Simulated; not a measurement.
# Simulated STM of 1 layer of NaI on W(100)

Aim: Tersoff-Hamann images and vacuum spectra of 1 layer of NaI on W(100).

Method: plane-wave DFT, PBE-D3(BJ), built-in PAW, in the first sound run; inputs show where later runs differ.

## Step 1: Set-up

The cell holds 10 atoms: 8 W, 1 I and 1 Na. Cell: a = 4.575 Å, b = 4.575 Å, c = 24.340 Å, α = 90.0°, β = 90.0°, γ = 90.0°. Vacuum lies along c.

## Step 2: Relaxation

The structure is relaxed first, because levels and dipoles at a surface follow the positions of the outer atoms.

Input file input.yaml:

```yaml
crystal:
  lattice:
    - [4.57498087, 0.0, 0.0]
    - [0.0, 4.57498087, 0.0]
    - [0.0, 0.0, 24.34]
  atoms:
    - { symbol: W, position: [0.0, 0.5, 0.3492193919] }
    - { symbol: W, position: [0.5, 0.0, 0.3492193919] }
    - { symbol: W, position: [0.0, 0.0, 0.4141331142] }
    - { symbol: W, position: [0.5, 0.5, 0.4141331142] }
    - { symbol: W, position: [0.0, 0.5, 0.4790468365] }
    - { symbol: W, position: [0.5, 0.0, 0.4790468365] }
    - { symbol: W, position: [0.0, 0.0, 0.5439605588] }
    - { symbol: W, position: [0.5, 0.5, 0.5439605588] }
    - { symbol: I, position: [0.5, 0.5, 0.6507806081] }
    - { symbol: Na, position: [0.0, 0.0, 0.6507806081] }
kpoints:
  mp_grid: { grid: [6, 6, 1] }
hamiltonian:
  xc: pbe
  dispersion: d3bj
scf:
  occupations: { method: fermi_dirac, width: 0.1 }
  convergence: { dr2_threshold: 1.0e-08 }
efield:
  axis: 3
  dipole_correction: true
  ramp_position: 0.97
  ramp_width: 0.06
relax:
  f_tol: 0.015
  max_steps: 90
  constraints: [{ sites: [0, 1, 2, 3] }]
output:
  write_potential: true
  write_density: true
  volumetric_format: npy
```

On the command line:

```
$ dft run input.yaml --threads 4 --pin off --max-ram 6144MiB --backend cpu --events-out ev --progress --plain --runs-dir out
```

Numbers of over 12 decimals in the logs are rounded to 6 here.

The log of the run:

```text
Engine: dft, aarch64-unknown-linux-gnu
Pseudopotentials: kind: paw
Pseudopotential: W, paw, valence charge 14, recommended cutoff 420 eV (normal), W.paw
Pseudopotential: I, paw, valence charge 17, recommended cutoff 420 eV (normal), I.paw
Pseudopotential: Na, paw, valence charge 9, recommended cutoff 420 eV (normal), Na.paw
Functional definition: PBE
  parameter kappa = 0.804
  parameter beta = 0.066725
  exchange = pbe_x(kappa = kappa, mu = beta*pi^2/3)
  correlation = pbe_c(beta = beta)
Crystal: 10 atoms, lattice volume = 509.447 Å³
Basis set: ecut = 420 eV, 9961 PW (Γ), exchange–correlation on 64×64×360 points (8 copies of the dense FFT grid, shifted against one another)
Bands: 83, of which v1, the nominal top of the filled ones, is band 69 counted from 1 (68 counted from 0)
Symmetry: 8 space group operations
Space group: P4mm (ITA 99), of the structure as read, at distance tolerance 8.0e-5 Å
k-points: 10 of 36
Non-local potential: W, projectors of the file, l = 0: 3, l = 1: 2, l = 2: 2, l = 3: 1
Non-local potential: I, projectors of the file, l = 0: 2, l = 1: 2, l = 2: 2, l = 3: 2
Non-local potential: Na, projectors of the file, l = 0: 3, l = 1: 2, l = 2: 1
PAW form: soft (Blöchl's): semilocal exchange-correlation on the pseudo side does not see the compensation charge
PAW one-centre angular grid: W, 590 points (default); XC on 64 Gauss nodes
PAW one-centre angular grid: I, 590 points (default); XC on 64 Gauss nodes
PAW one-centre angular grid: Na, 110 points (default); XC on 64 Gauss nodes
Initial density: superposition of atomic densities (neutral atoms: chi_scale 0, normalization atom), corrected by the library's trained network
Initial wavefunctions: pseudopotential atomic-orbital guess
Functional: x = pbe(κ = 0.804, μ = 0.219515), c = pbe(β = 0.066725)
SCF iter   1: F=—  HF=-92072.807854 eV  |F-HF|=—  |Δ(HF+E_count)|=         —  Δρ=7.14e-3  dr2=1.31e0  ethr=1.77e-3  p=0.292 e·Å  D=1.04e-1 V/Å  ΔV_dip=-2.53 eV  dr2_dipole=8.03e-4  V_vac-E_F(+/−)=1.97/4.50 eV  ⟨swp⟩=9.0  Hψ=3592  notcnv=0
efield: sawtooth ramp at fractional position 0.9700 (set: `efield.ramp_position`, or a place that a band, a saddle search or an elastic batch's reference lends), width 0.0600; the density the first Hamiltonian is built on has a dipole p = 0.292 e·Å; the dipole correction subtracts the counter field D = 1.04e-1 V/Å, which shifts the + side's vacuum level by -2.53 eV against the − side's; the planar-averaged density in the ramp window peaks in size at 2.4e-5 e/Å³
preconditioner: auto → LDOS  [metal: Δε(μ)=0.008 eV  Ē_g=4.624 eV  σ=0.100 eV  W_gap=0.02  n_scr=96 (ndim 8)  ℏωp=12.3 eV  f_vac=0.554  D(μ)=10.28/eV (n_scr^D=58)  β→1.0]
SCF iter   2: F=—  HF=-92072.666125 eV  |F-HF|=—  |Δ(HF+E_count)|=   1.42e-1  Δρ=3.75e-3  dr2=1.97e-1  ethr=9.47e-4  p=0.198 e·Å  D=7.03e-2 V/Å  ΔV_dip=-1.71 eV  dr2_dipole=7.46e-4  V_vac-E_F(+/−)=2.39/4.11 eV  ⟨swp⟩=3.2  Hψ=1428  notcnv=0
SCF iter   3: F=—  HF=-92072.665178 eV  |F-HF|=—  |Δ(HF+E_count)|=   9.47e-4  Δρ=1.41e-3  dr2=4.46e-2  ethr=1.43e-4  p=0.212 e·Å  D=7.53e-2 V/Å  ΔV_dip=-1.83 eV  dr2_dipole=2.08e-4  V_vac-E_F(+/−)=2.36/4.19 eV  ⟨swp⟩=3.0  Hψ=1527  notcnv=0
SCF iter   4: F=—  HF=-92072.661509 eV  |F-HF|=—  |Δ(HF+E_count)|=   3.67e-3  Δρ=5.27e-4  dr2=5.14e-3  ethr=3.23e-5  p=0.203 e·Å  D=7.21e-2 V/Å  ΔV_dip=-1.75 eV  dr2_dipole=1.21e-4  V_vac-E_F(+/−)=2.39/4.15 eV  ⟨swp⟩=2.0  Hψ=1355  notcnv=0
SCF iter   5: F=—  HF=-92072.661361 eV  |F-HF|=—  |Δ(HF+E_count)|=   1.47e-4  Δρ=2.01e-4  dr2=3.42e-4  ethr=3.73e-6  p=0.201 e·Å  D=7.14e-2 V/Å  ΔV_dip=-1.74 eV  dr2_dipole=2.52e-6  V_vac-E_F(+/−)=2.39/4.13 eV  ⟨swp⟩=2.0  Hψ=1460  notcnv=0
SCF iter   6: F=—  HF=-92072.661376 eV  |F-HF|=—  |Δ(HF+E_count)|=   1.48e-5  Δρ=5.93e-5  dr2=3.78e-5  ethr=2.48e-7  p=0.201 e·Å  D=7.13e-2 V/Å  ΔV_dip=-1.74 eV  dr2_dipole=1.55e-6  V_vac-E_F(+/−)=2.39/4.13 eV  ⟨swp⟩=3.0  Hψ=1542  notcnv=0
SCF iter   7: F=—  HF=-92072.661268 eV  |F-HF|=—  |Δ(HF+E_count)|=   1.08e-4  Δρ=1.98e-5  dr2=3.29e-6  ethr=2.74e-8  p=0.201 e·Å  D=7.15e-2 V/Å  ΔV_dip=-1.74 eV  dr2_dipole=5.07e-7  V_vac-E_F(+/−)=2.39/4.13 eV  ⟨swp⟩=2.4  Hψ=1483  notcnv=0
SCF iter   8: F=—  HF=-92072.661869 eV  |F-HF|=—  |Δ(HF+E_count)|=   6.01e-4  Δρ=7.09e-6  dr2=2.73e-7  ethr=2.39e-9  p=0.201 e·Å  D=7.16e-2 V/Å  ΔV_dip=-1.74 eV  dr2_dipole=8.04e-11  V_vac-E_F(+/−)=2.39/4.13 eV  ⟨swp⟩=2.5  Hψ=1182  notcnv=0
SCF iter   9: F=—  HF=-92072.661870 eV  |F-HF|=—  |Δ(HF+E_count)|=   5.14e-7  Δρ=2.04e-6  dr2=3.36e-8  ethr=1.98e-10  p=0.201 e·Å  D=7.16e-2 V/Å  ΔV_dip=-1.74 eV  dr2_dipole=4.50e-11  V_vac-E_F(+/−)=2.39/4.13 eV  ⟨swp⟩=3.5  Hψ=1669  notcnv=0
SCF iter  10: F=-92072.661870 eV  HF=-92072.661870 eV  |F-HF|=1.41e-9  |Δ(HF+E_count)|=   3.43e-8  Δρ=7.79e-7  dr2=7.84e-9  ethr=7.25e-12  p=0.201 e·Å  D=7.16e-2 V/Å  ΔV_dip=-1.74 eV  dr2_dipole=3.12e-10  V_vac-E_F(+/−)=2.39/4.13 eV  ⟨swp⟩=11.2  Hψ=6184  notcnv=0
WARN: dispersion: an atom stands within reach of a switch of its C6 between two reference coordination numbers of its element: through that C6 alone, e_disp changes by 0.025 eV or more while the distances to its neighbours run over a stretch of 0.05 Å that contains this geometry (sites counted from 0 in the run's list of atoms or, in a supercell that it derives, in that cell's: here a list of 10) — site 0 (W): coordination number 6.791 (about 6.40 to 7.18 with every neighbour 0.05 Å farther or nearer), switch near 6.422 between the references 10.915 (weight 1.00) and 1.929 (weight 0.00), e_disp changing by some 0.10 eV; [rest of the remark cut]
SCF 1 converged in 10 iterations: F = -92072.661870 eV  dr2 = 7.84e-9
  greatest PAW one-centre occupation: 1.000 electrons in one spin orbital (limit 2), on the W atom at site 2 (counted from 0), in its partial waves of l = 0
relax step   1: F+E_penalty+E_count = -92072.66186957 eV  Δ(F+E_penalty+E_count) = +0.000e0 eV  max|allowed force component| = 4.451e0 eV/Å  Δτ_max = 0.0000 Å  (10 SCF iters, accepted)
Initial density: handed on by an earlier stage of this run
Initial wavefunctions: those handed on with the density
iter 1 solved again at ethr=4.42e-4 eV; its pass at ethr=3.10e-3 eV (dr2=6.10e-1 eV) is discarded
SCF iter   1: F=—  HF=-92073.699169 eV  |F-HF|=—  |Δ(HF+E_count)|=         —  Δρ=8.27e-3  dr2=6.79e-1  ethr=4.42e-4  p=0.201 e·Å  D=7.16e-2 V/Å  ΔV_dip=-1.74 eV  dr2_dipole=5.38e-3  V_vac-E_F(+/−)=2.42/4.16 eV  ⟨swp⟩=1.6  Hψ=3109  notcnv=0
[...]
SCF 3 converged in 9 iterations: F = -92073.720664 eV  dr2 = 8.68e-9
  greatest PAW one-centre occupation: 1.000 electrons in one spin orbital (limit 2), on the W atom at site 3 (counted from 0), in its partial waves of l = 0
relax step   3: F+E_penalty+E_count = -92073.72066406 eV  Δ(F+E_penalty+E_count) = -1.219e-1 eV  max|allowed force component| = 2.788e-1 eV/Å  Δτ_max = 0.1112 Å  (9 SCF iters, accepted)
[...]
relax step   4: F+E_penalty+E_count = -92073.73865628 eV  Δ(F+E_penalty+E_count) = -1.799e-2 eV  max|allowed force component| = 7.663e-2 eV/Å  Δτ_max = 0.1019 Å  (8 SCF iters, accepted)
[...]
relax step   5: F+E_penalty+E_count = -92073.74040182 eV  Δ(F+E_penalty+E_count) = -1.746e-3 eV  max|allowed force component| = 2.390e-2 eV/Å  Δτ_max = 0.0405 Å  (7 SCF iters, accepted)
SCF iter   1: F=—  HF=-92073.740020 eV  |F-HF|=—  |Δ(HF+E_count)|=         —  Δρ=9.61e-5  dr2=9.96e-5  ethr=4.00e-6  p=0.184 e·Å  D=6.55e-2 V/Å  ΔV_dip=-1.59 eV  dr2_dipole=1.93e-5  V_vac-E_F(+/−)=2.54/4.13 eV  ⟨swp⟩=2.0  Hψ=1350  notcnv=0
efield: sawtooth ramp at fractional position 0.9700 (set: `efield.ramp_position`, or a place that a band, a saddle search or an elastic batch's reference lends), width 0.0600; the density the first Hamiltonian is built on has a dipole p = 0.184 e·Å; the dipole correction subtracts the counter field D = 6.55e-2 V/Å, which shifts the + side's vacuum level by -1.59 eV against the − side's; the planar-averaged density in the ramp window peaks in size at 6.0e-6 e/Å³
preconditioner: auto → LDOS  [metal: Δε(μ)=0.043 eV  Ē_g=4.699 eV  σ=0.100 eV  W_gap=0.11  n_scr=96 (ndim 8)  ℏωp=12.3 eV  f_vac=0.545  D(μ)=11.23/eV (n_scr^D=70)  β→1.0]
SCF iter   2: F=—  HF=-92073.739874 eV  |F-HF|=—  |Δ(HF+E_count)|=   1.46e-4  Δρ=3.34e-5  dr2=1.91e-5  ethr=7.22e-8  p=0.186 e·Å  D=6.59e-2 V/Å  ΔV_dip=-1.60 eV  dr2_dipole=1.25e-6  V_vac-E_F(+/−)=2.53/4.13 eV  ⟨swp⟩=2.0  Hψ=1259  notcnv=0
SCF iter   3: F=—  HF=-92073.739882 eV  |F-HF|=—  |Δ(HF+E_count)|=   8.39e-6  Δρ=1.45e-5  dr2=3.33e-6  ethr=1.39e-8  p=0.185 e·Å  D=6.59e-2 V/Å  ΔV_dip=-1.60 eV  dr2_dipole=1.60e-8  V_vac-E_F(+/−)=2.53/4.13 eV  ⟨swp⟩=2.0  Hψ=1284  notcnv=0
SCF iter   4: F=—  HF=-92073.740450 eV  |F-HF|=—  |Δ(HF+E_count)|=   5.68e-4  Δρ=3.51e-6  dr2=9.16e-8  ethr=2.41e-9  p=0.186 e·Å  D=6.59e-2 V/Å  ΔV_dip=-1.60 eV  dr2_dipole=8.68e-11  V_vac-E_F(+/−)=2.53/4.13 eV  ⟨swp⟩=2.4  Hψ=1175  notcnv=0
SCF iter   5: F=—  HF=-92073.740450 eV  |F-HF|=—  |Δ(HF+E_count)|=   1.06e-7  Δρ=1.43e-6  dr2=3.96e-8  ethr=7.25e-12  p=0.186 e·Å  D=6.59e-2 V/Å  ΔV_dip=-1.60 eV  dr2_dipole=4.12e-9  V_vac-E_F(+/−)=2.53/4.13 eV  ⟨swp⟩=11.6  Hψ=6441  notcnv=0
SCF iter   6: F=-92073.740450 eV  HF=-92073.740450 eV  |F-HF|=1.00e-9  |Δ(HF+E_count)|=   1.00e-8  Δρ=4.23e-7  dr2=2.25e-9  ethr=7.25e-12  p=0.186 e·Å  D=6.59e-2 V/Å  ΔV_dip=-1.60 eV  dr2_dipole=5.37e-10  V_vac-E_F(+/−)=2.53/4.13 eV  ⟨swp⟩=9.0  Hψ=5700  notcnv=0
WARN: dispersion: an atom stands within reach of a switch of its C6 between two reference coordination numbers of its element: through that C6 alone, e_disp changes by 0.025 eV or more while the distances to its neighbours run over a stretch of 0.05 Å that contains this geometry (sites counted from 0 in the run's list of atoms or, in a supercell that it derives, in that cell's: here a list of 10) — site 0 (W): coordination number 6.734 (about 6.34 to 7.13 with every neighbour 0.05 Å farther or nearer), switch near 6.422 between the references 10.915 (weight 1.00) and 1.929 (weight 0.00), e_disp changing by some 0.12 eV; [rest of the remark cut]
SCF 6 converged in 6 iterations: F = -92073.740450 eV  dr2 = 2.25e-9
relax step   6: F+E_penalty+E_count = -92073.74045027 eV  Δ(F+E_penalty+E_count) = -4.846e-5 eV  max|allowed force component| = 1.559e-3 eV/Å  Δτ_max = 0.0067 Å  (6 SCF iters, accepted)
NSCF: frozen V_eff on 10 k-points
the search or the solves at the SCF's close seem to have found levels that the self-consistency loop had missed (the run counts 1). By its estimate they hold under 1e-12 electrons; where the run keeps them, the occupations were computed again with them
WARN: The output density's exchange-correlation potential varies sharply where the density is thin. Do not read a vacuum level from v_tot or v_xc, or from such a field of the output density. On a cell that repeats whose density bears no net charge and no dipole along the vacuum's axis use v_es (v_loc + v_h of the components); under efield.dipole_correction with no amplitude use v_es + v_field, which holds any externa [...]
SCF converged after 6 iterations
Free energy (F): -92073.740450 eV
Harris-Foulkes:  -92073.740450 eV  (|F-HF|=1.00e-9)
Internal energy: -92073.367994 eV  (E = F + TS)
E sigma→0 (E₀):  -92073.554222 eV
Entropy (-TS):   -0.372456 eV (-37.246 meV/atom)
Fermi energy:    4.335016 eV
Dipole field:    D = 0.065884 V/Å  (p = 0.185490 e·Å, saw-weighted, corrected)
Work function:   Φ+ = 2.5307 eV   Φ− = 4.1343 eV
Levels:          The Fermi level and band energies are counted from a zero that moves with the ramp; work functions are not
--- Per-component energies (eV) ---
  E_band       = -3303.604187
  E_kinetic    = 3881.098112
  E_local      = -144289.992603  (includes V_loc(G=0)·N_el)
  E_nonlocal   = 39.361850
  E_hartree    = 70293.454979
  E_xc         = -2285.675130
  E_vxc        = -2066.782302  (∫ρ·V_xc dr)
  E_paw        = -73580.366772  (= ΣΔE_a)
  E_vpaw       = -1457.355272  (= ΣTr[D̂ρ^β])
  E_aug_tail   = -0.000513  (compensation charges beyond the density's cutoff)
  E_efield     = 0.006110  (sawtooth field / dipole correction)
  E_vefield    = 3.152712  (∫n·V_field dr)
  E_ewald      = 53872.745809
  E_disp       = -3.999837  (pairwise vdW)
  E_smearing   = -0.372456  (= −TS)
  E_closure    = -0.000000  (closes the sum)
  Σ components = -92073.740450   (vs F -92073.740450, Δ=0.00e0)
--- Forces (eV/Å), atoms counted from 1 ---
  atom   1  W      0.00000000     0.00000000     2.46888504
  atom   2  W      0.00000000     0.00000000     2.46888504
  atom   3  W      0.00000000     0.00000000    -2.46397814
  atom   4  W     -0.00000000     0.00000000    -2.47073626
  atom   5  W     -0.00000000     0.00000000    -0.00036996
  atom   6  W     -0.00000000     0.00000000    -0.00036996
  atom   7  W     -0.00000000     0.00000000     0.00097739
  atom   8  W      0.00000000     0.00000000    -0.00143154
  atom   9  I      0.00000000     0.00000000    -0.00155899
  atom  10  Na    -0.00000000     0.00000000    -0.00027379
  max |Σ_I F_I| component: 2.88e-5 eV/Å
--- Band table (eV; the first three rows and the last of 10) ---
  k-point 0: bands = [... 65 lower, 3.9985, 4.1017, 4.1017, 4.1592, 4.9849, 5.2694, 5.2694, 5.6865, ... 10 higher]
  k-point 1: bands = [... 65 lower, 4.0217, 4.1540, 4.2647, 4.4804, 4.8118, 4.8956, 5.2378, 5.5029, ... 10 higher]
  k-point 2: bands = [... 65 lower, 3.8531, 3.9801, 4.0024, 4.2644, 4.4591, 4.5591, 4.7220, 4.9465, ... 10 higher]
  k-point 9: bands = [... 65 lower, 3.9145, 3.9145, 3.9353, 4.1543, 4.5260, 4.8057, 5.3152, 5.4494, ... 10 higher]
--- Relaxed structure (6 steps of the walk, 6 accepted, 0 SCFs on fresh bases) ---
  F+E_penalty+E_count = -92073.74045027 eV   max|allowed force component| = 1.559e-3 eV/Å
  atoms:
    - { symbol: W, position: [0.0, 0.5, 0.3492193919] }
    - { symbol: W, position: [0.5, 0.0, 0.3492193919] }
    - { symbol: W, position: [0.0, 0.0, 0.4141331142] }
    - { symbol: W, position: [0.5, 0.5, 0.4141331142] }
    - { symbol: W, position: [0, 0.5, 0.480944] }
    - { symbol: W, position: [0.5, 0.0, 0.480944] }
    - { symbol: W, position: [0, 0.0, 0.534115] }
    - { symbol: W, position: [0.5, 0.5, 0.538807] }
    - { symbol: I, position: [0.5, 0.5, 0.660510] }
    - { symbol: Na, position: [0, 0.0, 0.661308] }
```

Run time: 63 s. Hardware: 4 threads of Arm Neoverse V1, shared host; peak memory 1.3 GiB.

Step by step:

```csv
step,energy less that of the first step (eV),largest force component (eV/Å)
1,0.0000,4.4514
2,-0.9369,0.9502
3,-1.0588,0.2788
4,-1.0768,0.0766
5,-1.0785,0.0239
6,-1.0786,0.0016
```

Forces are held to the 8 operations that the run works with; a distortion that breaks them can't arise in this run.

The atoms that moved most (Å):

```csv
atom,dx,dy,dz,length
Na10,0.000,0.000,0.256,0.256
W7,0.000,0.000,-0.240,0.240
I9,0.000,0.000,0.237,0.237
W8,0.000,0.000,-0.125,0.125
W5,0.000,0.000,0.046,0.046
W6,0.000,0.000,0.046,0.046
```

This step gave:

- energy at zero smearing: -92073.5542 eV
- work function, upper face: 2.531 eV
- work function, lower face: 4.134 eV
- dipole along the normal: 0.1855 e·Å
- step between the vacuum levels: -1.604 eV

The relaxation took 6 steps and lowered the energy by 1.1 eV; the largest force on the free atoms ends at 0.0016 eV/Å.

The work function of the upper face is 2.53 eV.

(Continued in part 2 of 3.)

[Logs are printed without paths, hosts, clocks, repeated set-up lines and the standing remarks that a program may print on its own settings, such as how far it seeks lower states.]

[Hosts, paths, dates, database ids (printed as entryN), source tags and the programs' standing remarks are cut or masked in the printed files.]
